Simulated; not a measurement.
# Photoemission of the MXene Cr3C2 with F ends, part 3 of 3

Wanted: the XPS lines and the band structure of the MXene Cr3C2 with F ends.

DFT, LDA, plane-wave PAW, default files, scalar-relativistic.

So far, work function, upper face (eV): step 2 (relaxing the atoms) 6.28.

## 3. Layer-resolved bands, DOS and potential (continued)

The intensity has structure finer than the step of the table below, so its rows give means over 2 eV, whole bins alone (the curve runs from -26.1 to 1.43 eV). Peaks (eV: height): F K -6.0: 99.7; F K, E along x -5.9: 119; F K, E along y -5.9: 119; F K, E along z -6.5: 113; Cr L-alpha -11.3: 16.3, -4.3: 49.6, -0.5: 99.8.

Shapes are the site's partial DOS without matrix elements, which overweights lines from ligand s bands. Intensity against emission energy less the core level's binding energy, zero at the Fermi level; means over each step; 7 of 9 lines; values in % of the unpolarised maximum:

```tsv
emission energy less the core level's binding energy (eV)	F K	F K, E along x	F K, E along y	F K, E along z	Cr L-alpha	C K	C K, E along x
-24	0.164	0.0369	0.0369	0.418	1.34	0.314	0.177
-22	0.0337	0.0300	0.0300	0.0411	0.0998	0.0197	0.0187
-20	0.0393	0.0390	0.0390	0.0400	0.0679	0.0218	0.0219
-18	0.0533	0.0534	0.0534	0.0530	0.0855	0.0293	0.0298
-16	0.0778	0.0781	0.0781	0.0773	0.130	0.0444	0.0450
-14	0.155	0.132	0.132	0.200	0.421	0.498	0.423
-12	0.565	0.482	0.482	0.732	6.97	2.43	2.70
-10	0.639	0.667	0.667	0.582	2.26	0.396	0.424
-8	15.3	17.5	17.5	11.0	7.31	13.4	11.3
-6	73.5	75.6	75.6	69.3	26.3	50.1	56.5
-4	15.4	11.7	11.7	23.0	39.1	78.6	75.9
-2	3.42	2.98	2.98	4.29	29.2	12.2	12.2
0	3.01	2.91	2.91	3.16	46.4	6.21	6.81
```

Window up to 2.0 eV. Shell moments, by row:

```tsv
element	shell	occupied states an atom	centre of occupied part (eV)	rms width of occupied part (eV)	centre up to the window's top (eV)	rms width up to the window's top (eV)
F	2s	1.887	-23.36	3.01	-23.04	4.1
F	2p	5.562	-5.83	1.582	-5.61	1.978
Cr	4s	0.3349	-12.51	5.963	-10.79	7.213
Cr	4p*	0.17	-6.675	4.449	-5.339	5.025
Cr	3d	4.877	-3.614	3.523	-1.802	3.598
C	2s	1.262	-11.16	1.822	-10.72	2.922
C	2p	3.211	-4.851	2.046	-4.155	2.75
```

Table of broadened DOS, unweighted empty DOS by E, zero at the Fermi level; read off at these points:

```tsv
E (eV)	broadened DOS, unweighted empty DOS (states/eV/cell)
-0.925	2.5e-5
-0.825	1.9e-4
-0.725	0.00117
-0.625	0.00581
-0.525	0.0237
-0.425	0.0797
-0.325	0.222
-0.225	0.518
-0.125	1.02
-0.025	1.72
0.075	2.53
0.175	3.33
0.275	4.04
0.375	4.65
0.475	5.17
0.575	5.57
0.675	5.78
0.775	5.71
0.875	5.39
0.975	4.98
1.075	4.66
1.175	4.58
1.275	4.78
1.375	5.18
1.475	5.62
```

The spectra weight each projected shell by its atomic cross section (Dirac–Hartree–Slater) and angular factor, for linear light with the analyser at 0° from the polarisation. Broadening, on top of any smearing of the DOS itself: a Gaussian of 0.45 eV and a Lorentzian of 0.05 eV plus 0 times the binding energy (full widths), Fermi edge at 77 K. Each atom is damped by exp[−depth/(λ cos θ)], θ = 30° from the normal, λ from the universal curve. Curves are cut 10 eV under the photon energy, above any shell that the free atom's threshold puts out of reach, or at the lower edge of the window: 11.2 eV at 21.2 eV, 26.1 eV at 150 eV, 26.1 eV at 1486.7 eV, 26.1 eV at 5414.7 eV and 26.1 eV at 5950 eV. A star in tables and legends marks shells that hold the states left over by the projection (0.5 % of the filled ones), a stand-in for orbitals that the files don't project on. Dipole terms alone, which is rough above 3 keV; no background, satellites or final-state effects.

How the area divides among the shells (%):

```tsv
shell	21.2 eV	150 eV	1486.7 eV	5414.7 eV	5950 eV
F 2s	0.0	14.4	62.0	78.8	79.2
F 2p	31.8	32.4	8.7	2.4	2.1
Cr 4s	0.0	0.2	2.3	6.3	6.7
Cr 3d	28.5	46.6	17.4	3.3	2.9
C 2s	1.4	4.1	9.1	9.0	8.9
C 2p	38.3	2.2	0.3	0.1	0.1
```

Regions along c: top from 12.6 to 18.5 Å, middle from 9.8 to 12.5 Å. The top region's edge passes close to a layer, so the weights are only a guide.

States with weight above 0.08 nearest the zero at K of the zone, within the window kept, -8.0 to 2.3 eV (levels that the program groups as degenerate share a row):

```tsv
E (eV)	weight, total	weight, top	weight, middle	spin
-1.03	2.00	0.78	0.43	up
-0.87	1.00	0.27	0.46	up
-0.56	2.00	0.80	0.41	up
-0.40	1.00	0.48	0.05	up
-0.18	1.00	0.09	0.82	down
0.13	2.00	0.44	1.12	down
0.24	1.00	0.24	0.53	up
1.25	2.00	0.34	1.33	up
1.25	1.00	0.47	0.05	down
1.27	2.00	0.87	0.26	down
```

States with weight above 0.08 nearest the zero at Γ of the zone, within the window kept, -8.0 to 2.3 eV (levels that the program groups as degenerate share a row):

```tsv
E (eV)	weight, total	weight, top	weight, middle	spin
-1.36	1.00	0.23	0.55	up
-1.13	2.00	0.90	0.20	up
-0.50	2.00	0.54	0.91	up
-0.45	1.00	0.16	0.67	down
0.15	2.00	0.47	1.07	up
0.50	2.00	0.55	0.91	down
0.61	2.00	0.90	0.20	down
1.11	1.00	0.31	0.37	up
1.33	1.00	0.31	0.37	up
1.38	2.00	0.73	0.54	down
```

The largest force component on a free atom is 0.012 eV/Å, so the atoms are at rest for these settings too. At the Fermi level the DOS is 3.14 states/eV a cell, and on the broadened curves Cr 3d holds 89 % of the total there.

## 4. Core levels by total-energy differences

System of this step: Cr3C2F2. The cell holds 28 atoms: 8 F, 12 Cr and 8 C. Cell: a = 5.856 Å, b = 5.856 Å, c = 22.300 Å, α = 90.0°, β = 90.0°, γ = 120.0°. It derives from Cr3C2. How the cell was made: MXene sheet; termination: F; lattice typed at the start. Regions: L1, 4 atoms (4 F); L2, 4 atoms (4 Cr); L3, 4 atoms (4 C); in, 8 atoms (4 Cr and 4 C); rest, 8 atoms (4 Cr and 4 F). Vacuum lies along c.

Core levels are what XPS measures. Each chosen atom gets a core hole in a self-consistent pass of its own, in a cell repeated 2×2×1 to part the hole from its images.

input.yaml reads:

```yaml
crystal:
  lattice:
    - [5.8557871449, 0.0, 0.0]
    - [-2.9278935725, 5.0712604267, 0.0]
    - [0.0, 0.0, 22.3]
  atoms:
    - { symbol: F, position: [0.3333333333, 0.1666666667, 0.6481996689] }
    - { symbol: F, position: [0.3333333333, 0.6666666667, 0.6481996689] }
    - { symbol: F, position: [0.8333333333, 0.1666666667, 0.6481996689] }
    - { symbol: F, position: [0.8333333333, 0.6666666667, 0.6481996689] }
    - { symbol: Cr, position: [0.1666666667, 0.3333333333, 0.593102127], spin: 3.0 }
    - { symbol: Cr, position: [0.1666666667, 0.8333333333, 0.593102127], spin: 3.0 }
    - { symbol: Cr, position: [0.6666666667, 0.3333333333, 0.593102127], spin: 3.0 }
    - { symbol: Cr, position: [0.6666666667, 0.8333333333, 0.593102127], spin: 3.0 }
    - { symbol: C, position: [0.0, 0.0, 0.5516502256] }
    - { symbol: C, position: [0.0, 0.5, 0.5516502256] }
    - { symbol: C, position: [0.5, 0.0, 0.5516502256] }
    - { symbol: C, position: [0.5, 0.5, 0.5516502256] }
    - { symbol: Cr, position: [0.3333333333, 0.1666666667, 0.5], spin: 3.0 }
    - { symbol: Cr, position: [0.3333333333, 0.6666666667, 0.5], spin: 3.0 }
    - { symbol: Cr, position: [0.8333333333, 0.1666666667, 0.5], spin: 3.0 }
    - { symbol: Cr, position: [0.8333333333, 0.6666666667, 0.5], spin: 3.0 }
    - { symbol: C, position: [0.1666666667, 0.3333333333, 0.4483497744] }
    - { symbol: C, position: [0.1666666667, 0.8333333333, 0.4483497744] }
    - { symbol: C, position: [0.6666666667, 0.3333333333, 0.4483497744] }
    - { symbol: C, position: [0.6666666667, 0.8333333333, 0.4483497744] }
    - { symbol: Cr, position: [0.0, 0.0, 0.406897873], spin: 3.0 }
    - { symbol: Cr, position: [0.0, 0.5, 0.406897873], spin: 3.0 }
    - { symbol: Cr, position: [0.5, 0.0, 0.406897873], spin: 3.0 }
    - { symbol: Cr, position: [0.5, 0.5, 0.406897873], spin: 3.0 }
    - { symbol: F, position: [0.3333333333, 0.1666666667, 0.3518003311] }
    - { symbol: F, position: [0.3333333333, 0.6666666667, 0.3518003311] }
    - { symbol: F, position: [0.8333333333, 0.1666666667, 0.3518003311] }
    - { symbol: F, position: [0.8333333333, 0.6666666667, 0.3518003311] }
magnetization:
  spin_polarized: true
kpoints:
  mp_grid: { grid: [6, 6, 1] }
scf:
  occupations: { method: fermi_dirac, width: 0.05 }
  n_extra_bands: 8
hamiltonian:
  xc: lda
  pseudopotentials: { kind: paw }
output:
  forces: true
  write_potential: true
  volumetric_format: []
  core_levels: { shells: { F: "1s", C: "1s", Cr: "2p" }, counted_from: fermi_level }
```

Command:

```sh
> dft run input.yaml --threads 8 --pin off --max-ram 12288MiB --backend cpu --events-out ev --progress --plain --runs-dir out
```

Numbers of over 12 decimals in the logs are rounded to 6 here.

The log of the run:

```text
Error: inconsistent input (scf.n_extra_bands): n_bands = 136 cannot host the net starting moment |Σ_I m_I| = 36.0000 μB: with N_el = 256 the majority spin channel must hold (N_el + |M|)/2 = 146.0000 electrons at no more than one per band — at least 146 bands (136 bands cap the reachable moment at 2·n_bands − N_el = 16.0000 μB); raise scf.n_extra_bands until at least 146 bands are solved (omitted, it auto-derives to 176) or lower the seeds (crystal.atoms[].spin / magnetization.per_species / magnetization.initial_magnetization)
```

The job ended after 0.14 s (8 threads of Arm Neoverse N1, shared host; peak memory 0.083 GiB).

The program refused the input before any cycle.

The program's message: “Error: inconsistent input (scf.n_extra_bands): n_bands = 136 cannot host the net starting moment |Σ_I m_I| = 36.0000 μB: with N_el = 256 the majority spin channel must hold (N_el + |M|)/2 = 146.0000 e …”

## 5. Before relaxation

System of this step: Cr3C2F2. The cell holds 7 atoms: 2 F, 3 Cr and 2 C. Its edges and angles: a = 2.850 Å, b = 2.850 Å, c = 22.300 Å, α = 90.0°, β = 90.0°, γ = 120.0°. It derives from Cr3C2. How the cell was made: MXene sheet; termination: F; lattice typed at the start. Regions: L1, 1 atom (1 F); L2, 1 atom (1 Cr); L3, 1 atom (1 C); in, 2 atoms (1 Cr and 1 C); rest, 2 atoms (1 Cr and 1 F). Vacuum lies along c.

The unrelaxed cell shows how much of the result comes from relaxation.

input.yaml reads:

```yaml
crystal:
  lattice:
    - [2.85, 0.0, 0.0]
    - [-1.425, 2.4681724008, 0.0]
    - [0.0, 0.0, 22.3]
  atoms:
    - { symbol: F, position: [0.666666667, 0.333333333, 0.66367713] }
    - { symbol: Cr, position: [0.333333333, 0.666666667, 0.607623318], spin: 3.0 }
    - { symbol: C, position: [0.0, 0.0, 0.553811659] }
    - { symbol: Cr, position: [0.666666667, 0.333333333, 0.5], spin: 3.0 }
    - { symbol: C, position: [0.333333333, 0.666666667, 0.446188341] }
    - { symbol: Cr, position: [0.0, 0.0, 0.392376682], spin: 3.0 }
    - { symbol: F, position: [0.666666667, 0.333333333, 0.33632287] }
magnetization:
  spin_polarized: true
kpoints:
  mp_grid: { grid: [18, 18, 1] }
scf:
  occupations: { method: fermi_dirac, width: 0.05 }
  n_extra_bands: 8
hamiltonian:
  xc: lda
  pseudopotentials: { kind: paw }
output:
  forces: true
  write_potential: true
  volumetric_format: []
  efg: { contact_densities: true }
  dos:
    projected: true
    de: 0.05
    e_range: [-30, 12]
    method: { smearing: { sigma: 0.15, scheme: gaussian } }
  eigenstates:
    kpoints:
      - [0.33333333, 0.33333333, 0.0]
      - [0.31666667, 0.31666667, 0.0]
      - [0.3, 0.3, 0.0]
      - [0.28333333, 0.28333333, 0.0]
      - [0.26666667, 0.26666667, 0.0]
      - [0.25, 0.25, 0.0]
      # [... 40 more points ...]
      - [0.36666667, 0.26666667, 0.0]
      - [0.35, 0.3, 0.0]
    e_range: [-8.0, 4.0]
    unfold:
      supercell_matrix: [[1, 0, 0], [0, 1, 0], [0, 0, 1]]
      layers:
        axis: 3
        edges: [0.156951, 0.431614, 0.431714, 0.568286, 0.568386, 0.843049]
```

The log of the run:

```text
[...]
Crystal: 7 atoms, lattice volume = 156.865 Å³
Basis set: ecut = 420 eV, 3099 PW (Γ)
Bands: 40, of which v1, the nominal top of the filled ones, is band 32 counted from 1 (31 counted from 0)
Symmetry: 12 space group operations
[...]
k-points: 37 of 324
[...]
Starting moments: Σ|m| = 9 μB on 3 of 7 sites
[...]
SCF iter   1: F=—  HF=-12057.143611 eV  |F-HF|=—  |Δ(HF+E_count)|=         —  Δρ=1.61e-1 (↑1.61e-1 ↓6.25e-2)  dr2=6.82e1  dr2_m=8.94e0  M=2.368 μB ∫|m|=2.564 μB  β_m=0.30  ethr=3.10e-3  ⟨swp⟩=9.1  Hψ=15288  notcnv=0
[...]
SCF iter  18: F=-12042.183864 eV  HF=-12042.183864 eV  |F-HF|=1.27e-11  |Δ(HF+E_count)|=  1.64e-11  Δρ=6.02e-8 (↑6.02e-8 ↓2.60e-8)  dr2=3.22e-11  dr2_m=5.02e-13  M=5.667 μB ∫|m|=6.144 μB  ethr=1.00e-12  ⟨swp⟩=4.9  Hψ=12654  notcnv=0
SCF 1 converged in 18 iterations: F = -12042.183864 eV  dr2 = 3.22e-11
[...]
SCF converged after 18 iterations
an eigenvalue changed by more than its tolerance at an iteration that met the thresholds in force, so the SCF went on 4 times, its first undamped step at iteration 15: the last check found none over its tolerance
Magnetization: 5.6672 μB (34.8336 up, 29.1664 down)
Absolute magnetization: 6.1443 μB (∫|ρ↑−ρ↓|, with the PAW one-centre terms)
[...]
Per-site moments (μB) at R_I (Å): [(0.079506, 0.852389), (2.070761, 0.840073), (-0.105839, 0.840073), (0.732868, 0.840073), (-0.105839, 0.840073), (2.070761, 0.840073), (0.079506, 0.852389)]
Free energy (F): -12042.183864 eV
[...]
Internal energy: -12042.126821 eV  (E = F + TS)
E sigma→0 (E₀):  -12042.155342 eV
Entropy (-TS):   -0.057043 eV (-8.149 meV/atom)
Fermi energy:    2.267043 eV
[...]
--- Forces (eV/Å), atoms counted from 1 ---
  atom   1  F      0.00000000    -0.00000000    -0.27368986
  atom   2  Cr    -0.00000000     0.00000000    -1.99755618
  atom   3  C      0.00000000    -0.00000000     1.46010129
  atom   4  Cr    -0.00000000     0.00000000    -0.00000000
  atom   5  C      0.00000000     0.00000000    -1.46010129
  atom   6  Cr    -0.00000000    -0.00000000     1.99755618
  atom   7  F      0.00000000     0.00000000     0.27368986
  max |Σ_I F_I| component: 8.33e-16 eV/Å
[...]
atom   1  F  V_zz =    +0.265791   η = 0.0000   by run symmetry: allowed
[...]
atom   2  Cr V_zz =    +2.740297   η = 0.0000   by run symmetry: allowed
[...]
atom   3  C  V_zz =    +0.093126   η = 0.0000   by run symmetry: allowed
[...]
atom   4  Cr V_zz =    -1.536581   η = 0.0000   by run symmetry: allowed
[...]
atom   5  C  V_zz =    +0.093126   η = 0.0000   by run symmetry: allowed
[...]
atom   6  Cr V_zz =    +2.740297   η = 0.0000   by run symmetry: allowed
[...]
atom   7  F  V_zz =    +0.265791   η = 0.0000   by run symmetry: allowed
[...]
--- Band table (eV; the first three rows and the last of 74) ---
  k-point 0 ↑: bands = [... 28 lower, 0.2880, 0.5135, 0.5135, 1.1897, 1.1897, 1.6563, 1.6563, 1.8872, ... 4 higher]
  k-point 1 ↑: bands = [... 28 lower, 0.3634, 0.5783, 0.5948, 1.2023, 1.2343, 1.6514, 1.6814, 1.8761, ... 4 higher]
  k-point 2 ↑: bands = [... 28 lower, 0.2346, 0.7173, 0.7420, 1.2430, 1.3349, 1.6458, 1.7573, 1.8910, ... 4 higher]
  k-point 36 ↓: bands = [... 28 lower, 2.9739, 2.9739, 3.0042, 3.9049, 3.9226, 3.9226, 3.9457, 4.0836, ... 4 higher]
```

The job ended after 32 s (8 threads; peak memory 0.86 GiB).

This step gave:

| Item | Value |
| --- | --- |
| free energy | -12042.1839 eV |
| energy at zero smearing | -12042.1553 eV |
| smearing term TS | 0.05704 eV |
| Fermi energy | 2.267 eV |
| magnetization | 5.667 μB |
| absolute magnetization | 6.144 μB |
| site moments | 0.07951, 2.071, -0.1058, 0.7329, -0.1058, 2.071, 0.07951 μB |
| DOS at the Fermi level | 6.859 states/eV/cell |
| work function, upper face | 6.043 eV |
| work function, lower face | 6.043 eV |

A(k,E), total, spin up over k along the path and E. Zero: Fermi level.

Ten even steps from '0' (0.1 eV⁻¹) to '9' (6.6 eV⁻¹), each cell a mean:
```
210133121000000002222334332012
235432101100000020000011101442
112100122320002322222222235321
543331000134443100000122332245
123566410001110001247999875321
986666898655555689998876778999
876543457877777777764322222368
235554334455555554211222222342
000134555566566532221100002100
000000012235863310000000021000
000000000133134333101222200000
000000002332222212453210000000
000000124421112332111222200000
000013565335553354455443442000
444565421220002212101112233334
233542122100000022222222225532
344223432222222223332111111343
533223100111221111233333333335
333334555799999765557777643333
568864234320001343222334578865
653346974322222236864433333456
555553112100000122144210012455
```
Columns: k along the path (Å⁻¹) from 0 to 3.48; rows upwards: E (eV) from -7.7 to 2.24.

Peaks of A(k,E) at the labelled points: for each region the eleven nearest the zero at most, each over 6 % of that point's highest, less those above the energy where the solved bands run out; weight and spread sum the levels within three half widths or 0.3 eV, so near peaks share levels. Peaks of the spectral function, the first 40 of 93 rows:

```tsv
point	weight on	E (eV)	A (1/eV)	weight near the peak	rms spread of levels (eV)
K	total	-0.86	8.618	2	0
K	total	-0.48	9.625	4	0.116
K	total	-0.34	7.495	4	0.116
K	total	-0.24	6.936	5	0.173
K	total	-0.04	5.532	3	0.122
K	total	0.74	18.68	5	0.023
K	total	1.66	18.42	7	0.097
K	total	1.8	12.4	8	0.146
K	total	2.02	5.984	3	0.1
K	top	-4.5	2.775	0.69	0.012
K	top	-4	1.846	0.439	0
K	top	-0.86	3.584	0.834	0
K	top	-0.5	4.303	1.813	0.118
K	top	-0.34	3.168	1.813	0.118
K	top	-0.24	2.948	1.943	0.143
K	top	0.72	3.165	0.824	0.024
K	top	1.66	7.777	2.707	0.088
K	top	2.02	2.207	0.975	0.104
K	middle	-4.5	6.48	1.616	0.012
K	middle	-4	4.646	1.12	0
K	middle	-0.86	1.449	0.332	0
K	middle	-0.48	1.026	0.374	0.099
K	middle	-0.34	1.158	0.374	0.099
K	middle	-0.04	3.214	0.95	0.114
K	middle	0.74	12.54	3.351	0.022
K	middle	1.68	2.866	1.584	0.119
K	middle	1.82	3.863	1.489	0.12
Γ	total	-1.76	9.261	3	0.106
Γ	total	-1.2	11.09	4	0.064
Γ	total	-1.08	11.19	4	0.064
Γ	total	-0.6	15.88	7	0.103
Γ	total	-0.4	11.81	7	0.103
Γ	total	0.5	5.943	3	0.093
Γ	total	0.68	10.55	6	0.164
Γ	total	0.82	8.9	5	0.118
Γ	total	0.94	10.48	5	0.118
Γ	total	1.3	8.754	2	0
Γ	total	1.76	4.72	2	0.149
Γ	top	-2.12	3.736	1.133	0.069
Γ	top	-1.76	3.017	0.97	0.106
```

The DOS has structure finer than the step of the table below, so its rows give means over 2 eV, whole bins alone (the curve runs from -26.5 to 1.88 eV). Peaks (eV: height): total -24.3: 8.49, -6.7: 7.93, -0.1: 7.11, 1.0: 6.82; Cr 3d -3.9: 2.77, -0.1: 6.35, 1.0: 5.76; F 2p -6.1: 5.84; C 2p -5.3: 1.84, -4.4: 1.88, -3.9: 2.18, 1.3: 0.731; C 2s -10.7: 1.73.

* holds the states left over by the projection beside any projected weight of its own. DOS against E, zero at the Fermi level; means over each step; 7 of 8 lines; values in states/eV/cell:

```tsv
E (eV)	total	Cr 3d	F 2p	C 2p	C 2s	Cr 4s	Cr 4p*
-24	2.00	0.0676	0.00862	0.00253	4.0e-4	0.0835	0.00880
-22	0	0	0	0	0	0	0
-20	0	0	0	0	0	0	0
-18	0	0	0	0	0	0	0
-16	0	0	0	0	0	0	0
-14	0.164	0.00380	8.0e-4	0.00635	0.0704	0.0784	0.00238
-12	1.15	0.202	0.0105	0.0567	0.669	0.181	0.0266
-10	0.683	0.177	0.00369	0.0110	0.456	0.0198	0.0159
-8	1.90	0.296	1.35	0.160	0.0151	0.0581	0.0166
-6	5.85	1.01	3.65	0.968	0.0562	0.0613	0.0768
-4	3.68	1.81	0.261	1.52	0.0184	0.0119	0.0516
-2	1.91	1.38	0.125	0.383	0.00718	0.00290	0.0186
0	5.04	4.40	0.229	0.290	0.0242	0.0392	0.0374
```

Simulated valence spectra by photon energy, shown to 13 eV, since a deeper line would dwarf them at some energies; the 100 % can be that line's tail at the edge; this run's widths, added to any smearing of the DOS itself: Gaussian 0.1 eV, Lorentzian 0.05 eV. Table of intensity by binding energy, zero at the Fermi level; values in % of the maximum within 13 eV:

```tsv
binding energy (eV)	21.2 eV	60 eV	1486.7 eV	8047.8 eV	9251.7 eV
-1	0.360	0.307	0.476	0.137	0.129
0	35.6	33.7	54.8	14.6	13.8
1	33.8	29.4	43.6	7.80	6.89
2	20.1	13.1	18.2	2.96	2.56
3	25.8	12.2	15.5	3.36	3.05
4	79.8	35.1	44.7	9.48	8.59
5	66.1	30.4	34.9	11.6	11.0
6	91.6	89.5	72.9	23.9	22.4
7	79.9	77.7	76.8	47.9	47.5
8	13.3	11.8	12.0	8.49	8.61
9	0.444	0.401	0.619	0.516	0.515
10	0.428	0.376	1.49	1.58	1.57
11	19.4	15.2	87.7	97.5	97.2
12	-	3.94	31.5	49.0	50.2
```

The planar mean, electrostatic potential oscillates, so the rows of the table below give means over windows of 0.89 Å about each position, cut where the curve ends. Its maxima inside the range that stand out by 2 % of the span (Å: eV): 9.51: -8.77, 10.41: -8.83, 11.89: -8.83, 12.79: -8.77. Its minima: 8.77: -14.1, 9.96: -11.0, 11.15: -14.1, 12.34: -11.0, 13.53: -14.1.

From the Fermi level. Table of planar mean, electrostatic potential by z; means over each step:

```tsv
z (Å)	planar mean, electrostatic potential (eV)
0.45	6.04
1.33	6.04
2.22	6.04
3.11	6.04
4.00	6.04
4.89	6.04
5.79	6.00
6.67	4.14
7.56	-5.60
8.46	-11.7
9.34	-10.5
10.23	-9.90
11.12	-12.9
12.01	-9.95
12.90	-10.3
13.79	-12.0
14.68	-5.95
15.57	3.71
16.46	5.99
17.35	6.04
18.24	6.04
19.13	6.04
20.02	6.04
20.91	6.04
21.80	6.04
```

Spectra as before, but with a recipe of its own (widths, and in some runs the light), which changes peak heights and what is resolved: Gaussian 0.1 eV, Lorentzian 0.05 eV plus 0 times the binding energy, linear light, analyser at 10°, emission 0° from the normal, Fermi edge at 77 K; some photon energies differ too.

Levels are drawn here with a half width of 0.08 eV, so heights of A(k,E) don't compare between steps with other widths.

The two runs compared:

```tsv
quantity	this run	base run	difference
work function, upper face (eV)	6.0429	6.2855	-0.243
work function, lower face (eV)	6.0429	6.2855	-0.243
DOS at the Fermi level (states/eV/cell)	6.8586	3.1434	3.72
```

One result that differs is the work function, upper face, 6.04 eV against 6.29 eV.

## 6. Results

| Property | Result |
| --- | --- |
| work function | 6.29 eV |

In words: The Fermi level of the MXene Cr3C2 with F ends lies 6.29 eV below the vacuum. A full set of core levels wasn't obtained: the run with holes failed. At 21.2 eV the valence spectrum has its highest listed peaks within 10.8 eV at 0.5 eV (Cr 3d), 4.4 eV (C 2p), 5.9 eV (F 2p) and 6.6 eV (F 2p). At 1486.7 eV the valence spectrum has its highest listed peaks within 13 eV at 0.5 eV (Cr 3d), 4.3 eV (Cr 3d), 6.0 eV (F 2p), 6.6 eV (F 2p) and 11.3 eV (C 2s), and the deeper F 2s line at 23.9 eV is higher still. The shell named is the one with most of the intensity, cross sections included, not always the one with most states there. In the main run, from 1486.7 eV towards hard X-rays the F 2s share grows by 17 points, as its cross section falls more slowly with photon energy than those of the shells it gains on. With the starting cell and positions, the work function moves from 6.29 to 6.04 eV. The state is magnetic, reached from one typed start; no other magnetic start was tried. Small or evenly spaced maxima in the DOS and spectra can be ripples of the k-mesh.

[Logs are printed without paths, hosts, clocks, repeated set-up lines and the standing remarks that a program may print on its own settings, such as how far it seeks lower states.]

[Hosts, paths, dates, database ids (printed as entryN), source tags and the programs' standing remarks are cut or masked in the printed files.]

[Maps of the electrostatic potential energy from the program leave out the sawtooth potential of an applied field or a dipole correction, so their vacuum need not be flat; work functions include it.]
